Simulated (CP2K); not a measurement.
Two runs for the C K edge of isocyanic acid. Run A: CP2K XAS_TDP, all-electron GAPW, PBEh(45%), aug-cc-pVTZ, TDA, no relativity. Run B differs in one setting.

First lines with a strength over 0.0015. A:

```
                  atom  energy (eV)  states  strength, one atom
C2 (bonded to N and O)       283.70       1              0.0791
                             285.02       1              0.0815
                             293.17       1              0.0022
                             293.94       1              0.0052
                             294.64       1              0.0036
```

B:

```
                  atom  energy (eV)  states  strength, one atom
C2 (bonded to N and O)       272.05       1              0.0388
                             273.43       1              0.0035
                             273.49       1              0.0455
                             273.84       1              0.0022
                             275.06       1              0.0029
```

Which was it: GW2X switched on, scalar relativity switched on, the functional, the basis?

The functional (functional from PBEh(45%) to PBE; the lines alone don't name the new value). A functional moves all lines by electronvolts and changes their spacings and strengths. Against PBEh(45%) in aug-cc-pVTZ, the leading line moves by -11.65 eV, to 272.05 eV; the strength of C2's goes from 0.0791 to 0.0388. The next line of C2 over the strength cut lies 1.38 eV higher, against 1.32.

Wall times in the study that this comes from, which may hold more runs than are used here (CP2K, core-level spectrum, CHNO, 4 atoms, basis aug-cc-pVTZ), all on 2 threads of Arm Neoverse V1, shared host:

| level | wall time |
| --- | --- |
| PBEh(45%), all-electron | 20 s |
| PBE, all-electron | 24 s |

[Banner, clock and machine lines of the logs are left out without a mark of their own.]

[Logs are printed without paths, hosts, clocks, repeated set-up lines and the standing remarks that a program may print on its own settings, such as how far it seeks lower states.]

[Hosts, paths, dates, database ids (printed as entryN), source tags and the programs' standing remarks are cut or masked in the printed files.]
